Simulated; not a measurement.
Computed results, one entry a study.

```xyz
5
Lattice="-1.306 1.539 5.393 1.306 -1.539 5.393 1.306 1.539 -5.393" Properties=species:S:1:pos:R:3 pbc="T T T" subject="Li2H2Os: relaxing a made-up structure" method="DFT, PBEsol, plane-wave PAW, files of the set soft_1, scalar-relativistic, no spin, cell and ions relaxed at zero pressure; PAW set soft_1 (and 1 further level or step)" program="unnamed code" settings_of_one_run="cutoff 420 eV, 12×12×12 k-mesh, Fermi-Dirac occupations, smearing width 0.05 eV, PAW set soft 1" cost="2 runs, 31 s in all on 4 threads of Arm Neoverse V2, shared host (the runs of this entry)" notes="Bands cross the Fermi level, so it is a metal or semimetal at this level. Spin-orbit coupling is left out, which can matter for elements this heavy. The runs have no spin, and magnetism wasn’t tested." space_group_relaxed="Immm" conventional_cell="a = 2.612, b = 3.079, c = 10.787 Å; α = 90.0°, β = 90.0°, γ = 90.0°" volume_per_atom="8.68 Å³ (guess 9.45)"
Os    0.000    0.000    0.000
Li    0.000    0.000    3.724
Li    0.000    0.000    7.063
H     0.000    0.000    1.746
H     0.000    0.000    9.041
```

[Logs are printed without paths, hosts, clocks, repeated set-up lines and the standing remarks that a program may print on its own settings, such as how far it seeks lower states.]

[Hosts, paths, dates, database ids (printed as entryN), source tags and the programs' standing remarks are cut or masked in the printed files.]
